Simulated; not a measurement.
# Tc of Cu-Os-Os-Cu stack of (100) layers from its phonons, part 3 of 3

Wanted: λ, ω_log and Tc of Cu-Os-Os-Cu stack of (100) layers. The cell shown first is a relaxed one, from steps not shown here.

DFT PBE, scalar-relativistic, plane waves, PAW; PAW set soft_1.

So far, coupling constant λ: step 2 (coupling and resistivity: q 3×3×1, k 9×9×1, scattering …) 0.446; step 3 (scattering mesh 20×20×1) 0.462. Also log mean phonon energy ħω_log (meV): step 2 14.9; step 3 14.8.

## Step 4: Coupling and resistivity: q 3×3×1, k 12×12×1, scattering 16×16×1

The next rung changes the k mesh of the density and its response; the scattering mesh, which samples the Fermi surface.

File input.yaml:

```yaml
crystal:
  lattice:
    - [2.7142996172, 0.0, 0.0]
    - [0.0, 2.7142996172, 0.0]
    - [0.0, 0.0, 35.2952772987]
  atoms:
    - { symbol: Cu, position: [0.0, 0.0, 0.1603232084] }
    - { symbol: Os, position: [0.5, 0.5, 0.2121763963] }
    - { symbol: Os, position: [0.0, 0.0, 0.2623244798] }
    - { symbol: Cu, position: [0.5, 0.5, 0.3141776677] }
  periodic: [true, true, false]
kpoints:
  mp_grid: { grid: [12, 12, 1] }
hamiltonian:
  xc: pbe
  pseudopotentials: { kind: paw, paw: { folder: soft_1 } }
scf:
  occupations: { method: methfessel_paxton, width: 0.2 }
output:
  eigenvalues: true
phonons:
  method: dfpt
  qmesh: [3, 3, 1]
  temperatures: { t_max: 1000, t_step: 50 }
  qpath:
    path: [[0.0, 0.0, 0.0], [0.0, 0.5, 0.0], [0.5, 0.5, 0.0], [0.0, 0.0, 0.0]]
    npoints: 10
  electrical_resistivity:
    mesh: [16, 16, 1]
    temperatures: [20.0, 50.0, 77.0, 100.0, 150.0, 200.0, 300.0, 400.0, 600.0, 800.0]
  superconductivity: { mesh: [16, 16, 1] }
```

Started as:

```sh
$ dft run input.yaml --threads 4 --pin off --max-ram 12288MiB --backend cpu --events-out ev --progress --plain --runs-dir out
```

Numbers of over 12 decimals in the logs are rounded to 6 here.

What it wrote:

```text
[...]
Crystal: 4 atoms, lattice volume = 260.035 Å³
Basis set: ecut = 420 eV, 5177 PW (Γ), exchange–correlation on 40×40×480 points (8 copies of the dense FFT grid, shifted against one another)
Bands: 42, of which v1, the nominal top of the filled ones, is band 35 counted from 1 (34 counted from 0)
Symmetry: 16 space group operations
k-points: 28 of 144 (irreducible under 8 space group operations)
[...]
SCF iter   1: F=—  HF=-36025.977845 eV  |F-HF|=—  |Δ(HF+E_count)|=         —  Δρ=1.89e-1  dr2=1.36e2  ethr=3.10e-3  ⟨swp⟩=16.9  Hψ=8987  notcnv=0
[...]
SCF iter  16: F=-36019.954921 eV  HF=-36019.954921 eV  |F-HF|=4.37e-11  |Δ(HF+E_count)|=  1.46e-10  S|Δr|=    0.00e0  Δρ=5.20e-8  dr2=3.85e-12  ethr=1.00e-12  ⟨swp⟩=24.6  Hψ=10250  notcnv=0
SCF 1 converged in 16 iterations: F = -36019.954921 eV  dr2 = 3.85e-12
[...]
k-points: 28 of 144
SCF iter   1: F=—  HF=-36025.977845 eV  |F-HF|=—  |Δ(HF+E_count)|=         —  Δρ=1.89e-1  dr2=1.36e2  ethr=3.10e-3  ⟨swp⟩=16.9  Hψ=8987  notcnv=0
[...]
SCF iter  16: F=-36019.954921 eV  HF=-36019.954921 eV  |F-HF|=2.33e-10  |Δ(HF+E_count)|=  1.46e-10  S|Δr|=    0.00e0  Δρ=5.25e-8  dr2=3.97e-12  ethr=1.00e-12  ⟨swp⟩=4.5  Hψ=3556  notcnv=0
SCF 2 converged in 16 iterations: F = -36019.954921 eV  dr2 = 3.97e-12
[...]
SCF converged after 16 iterations
[...]
Free energy (F): -36019.954921 eV
[...]
Internal energy: -36019.954603 eV  (E = F + TS)
E sigma→0 (E₀):  -36019.954842 eV
Entropy (-TS):   -0.000318 eV (-0.080 meV/atom)
Fermi energy:    -4.336692 eV
[...]
--- Band table (eV; the first three rows and the last of 28) ---
  k-point 0: bands = [... 31 lower, -6.0053, -5.6008, -5.6008, -4.2138, -3.8976, -3.7770, -2.5873, -2.5873, ... 3 higher]
  k-point 1: bands = [... 31 lower, -6.0545, -5.7408, -5.5919, -4.3098, -4.0700, -3.5730, -3.4596, -2.4083, ... 3 higher]
  k-point 2: bands = [... 31 lower, -6.1493, -5.8297, -5.6166, -4.8310, -4.6131, -3.5578, -2.8626, -2.5774, ... 3 higher]
  k-point 27: bands = [... 31 lower, -4.6077, -3.2516, -3.2516, -1.4780, -1.4780, -0.9491, -0.9491, 2.3879, ... 3 higher]
[...]
ASR residual: 8.556e-5 → 0.000e0 eV/Å²; symmetrization residual: 2.403e-7 eV/Å²
[...]
ASR residual per site (eV/Å²): 8.56e-5 2.40e-5 2.44e-5 8.56e-5
[...]
--- Phonons (arbitrary-q DFPT): 3 irreducible q on the 3×3×1 mesh ---
[...]
interpolated dispersion: 31 rows × 12 modes
[...]
--- Electrical resistivity: potentials and phonons of a 3×3×1 supercell ---
[...]
at the Fermi level of each mesh (of a tensor half of its trace):
[...]
16×16×1                     1.9831              3.5335    0.4435    0.4351          15.540
          8×8×1                     1.6646              3.2632    0.3480    0.3797          15.960
          4×4×1                     1.2290              3.1960    0.2237    0.2028          16.265
  resistivity on the deck's mesh, µΩ·cm:
[...]
20.00     5.6501e-2              no     5.6501e-2     5.6501e-2      0.0000e0       1.0502e-1         7.8277e-2
     50.00      1.7552e0              no      1.7552e0      1.7552e0      0.0000e0        2.3885e0          1.7653e0
     77.00      5.3746e0              no      5.3746e0      5.3746e0      0.0000e0        6.2904e0          5.2824e0
    100.00      8.9595e0              no      8.9595e0      8.9595e0      0.0000e0        9.9305e0          8.7865e0
    150.00      1.6635e1              no      1.6635e1      1.6635e1      0.0000e0        1.7719e1          1.6318e1
    200.00      2.3818e1              no      2.3818e1      2.3818e1      0.0000e0        2.5142e1          2.3375e1
    300.00      3.7217e1              no      3.7217e1      3.7217e1      0.0000e0        3.9279e1          3.6527e1
    400.00      4.9893e1              no      4.9893e1      4.9893e1      0.0000e0        5.2943e1          4.8949e1
    600.00      7.4065e1              no      7.4065e1      7.4065e1      0.0000e0        7.9752e1          7.2537e1
    800.00      9.7295e1              no      9.7295e1      9.7295e1      0.0000e0        1.0647e2          9.5066e1
  sheet resistance at 20 K: 0.1601 Ω
[...]
sheet resistance at 50 K: 4.973 Ω
[...]
sheet resistance at 77 K: 15.23 Ω
[...]
sheet resistance at 100 K: 25.38 Ω
[...]
sheet resistance at 150 K: 47.13 Ω
[...]
sheet resistance at 200 K: 67.48 Ω
[...]
sheet resistance at 300 K: 105.4 Ω
[...]
sheet resistance at 400 K: 141.4 Ω
[...]
sheet resistance at 600 K: 209.8 Ω
[...]
sheet resistance at 800 K: 275.7 Ω
[...]
vibrations of 9 cells: unjudged by the run; compare a larger repeat
[...]
--- Superconductivity: potentials and phonons of a 3×3×1 supercell ---
           mesh         λ    ħω_log (meV)  μ* declared at (meV)
        16×16×1    0.4435          15.540               17.698
          8×8×1    0.3480          15.960               17.738
          4×4×1    0.2237          16.265               17.957
  λ by the species' shares of the modes' patterns: Cu 0.1944, Os 0.2492
[...]
0.08      1.853         1.890         1.738         1.673         3.360         2.960          2.935
      0.10      1.300         1.323         1.181         1.137         2.772         2.419          2.398
      0.12      0.857         0.871         0.754         0.725         2.289         1.977          1.959
      0.13      0.676         0.686         0.586         0.563         2.083         1.789          1.773
      0.14      0.521         0.529         0.446         0.427         1.898         1.622          1.608
      0.16      0.285         0.289         0.239         0.226         1.587         1.341          1.330
      0.20      0.052         0.053    none_found    none_found         1.149         0.953          0.946
  none_found: no transition down to 0.1 K
[...]
vibrations of 9 cells: unjudged by the run; compare a larger repeat
[...]
```

Wall time 17 min (4 threads of Arm Neoverse V1, shared host); peak memory 4 GiB.

This step gave:

```
zero point energy                                 : 0.1086 eV/cell
highest frequency, solved or plainly interpolated : 226.7 cm⁻¹
sheet resistance 300K                             : 105.4 Ω/square, mean in the plane
resistivity at 300 K                              : 37.22 μΩ cm, mean of the axes, of the whole cell with its vacuum
coupling constant λ                               : 0.4435
density of states at the Fermi level              : 1.983 states/eV a spin and cell
log mean phonon energy ħω_log                     : 15.54 meV
transport coupling constant λ_tr                  : 0.4351, 0.4351, 0 (xx, yy, zz)
Drude plasma energy                               : 3.534, 3.534, 0 eV (xx, yy, zz), of the whole cell with its vacuum
second-moment phonon energy ħω₂                   : 17.70 meV
```

An empty cell: under 1 mK by a formula, or no transition down to the floor of the Eliashberg search. Transition temperatures:

```
  μ*  McMillan Tc (K)  Allen–Dynes Tc (K)  isotropic Fermi-surface Tc (K)  isotropic full bandwidth Tc (K)  anisotropic Fermi-surface Tc (K)  anisotropic full bandwidth Tc (K)  anisotropic narrow window Tc (K)
0.08             1.85                1.89                            1.74                             1.67                              3.36                               2.96                              2.94
 0.1              1.3                1.32                            1.18                             1.14                              2.77                               2.42                               2.4
0.12            0.857               0.871                           0.754                            0.725                              2.29                               1.98                              1.96
0.13            0.676               0.686                           0.586                            0.563                              2.08                               1.79                              1.77
0.14            0.521               0.529                           0.446                            0.427                               1.9                               1.62                              1.61
0.16            0.285               0.289                           0.239                            0.226                              1.59                               1.34                              1.33
 0.2           0.0523               0.053                               -                                -                              1.15                              0.953                             0.946
```

The Eliashberg function α²F has structure finer than the step of the table below, so its rows give means over 0.5 meV, whole bins alone (the curve runs from 0.11 to 28.0 meV). Peaks (meV: height): α²F 14.39: 0.475, 22.07: 0.349, 24.05: 0.981, 26.25: 0.322; α²F tr 13.07: 0.348, 14.39: 0.408, 16.80: 0.385, 22.07: 0.365, 24.05: 0.713, 26.25: 0.368.

Table of Eliashberg function α²F by phonon energy; means over each step:

```
phonon energy (meV)      α²F   α²F tr
                0.5   2.0e-5        0
                1.0   2.7e-4   1.8e-4
                1.5   8.3e-4   3.6e-4
                2.0  0.00174   7.2e-4
                2.5  0.00332  0.00130
                3.0  0.00464  0.00203
                3.5  0.00599  0.00301
                4.0  0.00873  0.00459
                4.5   0.0115  0.00646
                5.0   0.0139  0.00839
                5.5   0.0168   0.0110
                6.0   0.0204   0.0141
                6.5   0.0242   0.0178
                7.0   0.0273   0.0209
                7.5   0.0301   0.0239
                8.0   0.0324   0.0264
                8.5   0.0355   0.0298
                9.0   0.0380   0.0342
                9.5   0.0402   0.0393
               10.0   0.0432   0.0458
               10.5   0.0473   0.0540
               11.0   0.0535   0.0643
               11.5   0.0638   0.0810
               12.0   0.0809    0.111
               12.5    0.115    0.162
               13.0    0.231    0.288
               13.5    0.224    0.273
               14.0    0.294    0.294
               14.5    0.398    0.339
               15.0    0.294    0.228
               15.5    0.298    0.225
               16.0    0.266    0.225
               16.5    0.314    0.289
               17.0    0.262    0.292
               17.5    0.210    0.217
               18.0    0.186    0.151
               18.5    0.147    0.121
               19.0    0.155    0.144
               19.5    0.158    0.160
               20.0    0.134    0.144
               20.5    0.168    0.166
               21.0    0.167    0.164
               21.5    0.182    0.188
               22.0    0.301    0.317
               22.5    0.299    0.297
               23.0    0.254    0.240
               23.5    0.176    0.166
               24.0    0.592    0.453
               24.5    0.168    0.177
               25.0   0.0775    0.102
               25.5    0.139    0.192
               26.0    0.257    0.320
               26.5    0.163    0.210
               27.0   0.0878    0.134
               27.5   0.0790    0.129
```

The Eliashberg function α²F has structure finer than the step of the table below, so its rows give means over 1 meV, whole bins alone (the curve runs from 0.11 to 28.0 meV). Peaks (meV: height): α²F 14.4: 0.475, 22.1: 0.349, 24.1: 0.981, 26.2: 0.322; Cu 13.1: 0.152, 14.4: 0.258, 16.8: 0.218, 22.1: 0.144, 24.1: 0.301; Os 14.4: 0.216, 22.1: 0.205, 24.1: 0.680, 26.2: 0.294.

The Eliashberg function α²F by phonon energy; means over each step:

```csv
phonon energy (meV),α²F,Cu,Os
1,3.1e-4,8.0e-5,2.5e-4
2,0.00185,4.4e-4,0.00135
3,0.00466,0.00116,0.00350
4,0.00869,0.00221,0.00648
5,0.0140,0.00353,0.0104
6,0.0205,0.00520,0.0153
7,0.0273,0.00688,0.0204
8,0.0325,0.00819,0.0244
9,0.0380,0.00932,0.0287
10,0.0434,0.0105,0.0329
11,0.0541,0.0129,0.0411
12,0.0823,0.0216,0.0607
13,0.206,0.0916,0.114
14,0.306,0.155,0.151
15,0.316,0.203,0.113
16,0.282,0.177,0.105
17,0.265,0.156,0.109
18,0.182,0.107,0.0754
19,0.157,0.0871,0.0697
20,0.143,0.0918,0.0513
21,0.170,0.0809,0.0887
22,0.276,0.112,0.164
23,0.240,0.102,0.138
24,0.404,0.115,0.289
25,0.0923,0.0144,0.0778
26,0.223,0.0242,0.199
27,0.0919,0.0117,0.0802
```

Anisotropic full-bandwidth solution, weighted at the Fermi level. Gaps:

```csv
mu*,T (K),mean gap (meV),5 % (meV),95 % (meV),mean Z
0.1,0.605,0.242,0.116,0.525,1.43
0.1,1.21,0.216,0.0976,0.482,1.43
0.1,1.81,0.161,0.068,0.376,1.43
0.1,2.18,0.105,0.0423,0.251,1.43
0.13,0.447,0.153,0.0531,0.381,1.43
0.13,0.895,0.134,0.0425,0.348,1.43
0.13,1.34,0.1,0.0287,0.271,1.43
0.13,1.61,0.0654,0.0176,0.181,1.43
0.16,0.335,0.0942,0.0167,0.278,1.43
0.16,0.671,0.0828,0.012,0.253,1.43
0.16,1.01,0.0625,0.00738,0.198,1.43
0.16,1.21,0.041,0.00426,0.132,1.43
```

dTc/da2F against phonon energy:

```csv
phonon energy (meV),dTc/da2F (K/meV)
1,-
2,4.29
3,3.49
4,2.95
5,2.56
6,2.26
7,2.03
8,1.84
9,1.68
10,1.55
11,1.43
12,1.33
13,1.25
14,1.17
15,1.09
16,1.04
17,0.978
18,0.927
19,0.881
20,0.838
21,0.799
22,0.764
23,0.730
24,0.700
25,0.671
26,0.645
27,0.620
28,0.597
```

Share of the Fermi-level states against lambda of a state:

| lambda of a state | share of the Fermi-level states |
| --- | --- |
| 0.291 | 0.123 |
| 0.318 | 7.0e-4 |
| 0.346 | 0.225 |
| 0.373 | 0.173 |
| 0.400 | 0.0305 |
| 0.427 | 0.163 |
| 0.454 | 0.111 |
| 0.482 | 0.0041 |
| 0.509 | 0.0027 |
| 0.536 | 7.0e-4 |
| 0.563 | 0 |
| 0.591 | 0 |
| 0.618 | 0 |
| 0.645 | 0 |
| 0.672 | 0.0165 |
| 0.700 | 0.0013 |
| 0.727 | 0 |
| 0.754 | 0.0451 |
| 0.781 | 0.0768 |
| 0.809 | 0.001 |
| 0.836 | 2.0e-4 |
| 0.863 | 0 |
| 0.890 | 0 |
| 0.918 | 0.0261 |

## Step 5: Results

- meshes: q 3×3×1, k 12×12×1, scattering 16×16×1
- coupling constant λ: 0.444
- log mean phonon energy ħω_log: 15.5 meV
- Allen–Dynes Tc at μ* = 0.1: 1.32 K
- Allen–Dynes Tc at μ* = 0.13: 0.686 K
- anisotropic Eliashberg Tc at μ* = 0.1: 2.42 K
- anisotropic Eliashberg Tc at μ* = 0.13: 1.79 K

In the last run (PBE, q 3×3×1, k 12×12×1, scattering 16×16×1), with λ = 0.44 and ħω_log = 15.5 meV, Tc at μ* = 0.13 is 0.68 K by McMillan's formula, 0.69 K by Allen and Dynes's and 1.8 K by the anisotropic Eliashberg equations. Raising μ* from 0.10 to 0.16 lowers the Allen–Dynes value from 1.3 to 0.29 K. The mean gap at a quarter of Tc gives 2Δ/k_B Tc = 1.98, against 3.53 in weak-coupling theory. The gap spreads from 0.053 to 0.38 meV over nine tenths of the Fermi surface. By the run's own test λ is not converged in the fine mesh: it moves by 22 % between the two finest. The run's transport test calls it not converged in the mesh; ρ(300 K) moves by 6 % in the component that moves most. In 3 of the runs shown, the last among them, the self-energy step met imaginary modes and the program fell back to plain Fourier phonons, a sign of a lattice near an instability that the q mesh may not hold. Over the runs, λ takes the values 0.446, 0.462 and 0.444, in the order shown. No spin–orbit coupling, which matters for Os. The structure is a hand-built model. μ* is a typed number, phonons are harmonic, and spin fluctuations are left out; at μ* = 0.13 McMillan's formula turns 1 % in λ into about 6.3 % in Tc.

[Logs are printed without paths, hosts, clocks, repeated set-up lines and the standing remarks that a program may print on its own settings, such as how far it seeks lower states.]

[Hosts, paths, dates, database ids (printed as entryN), source tags and the programs' standing remarks are cut or masked in the printed files.]
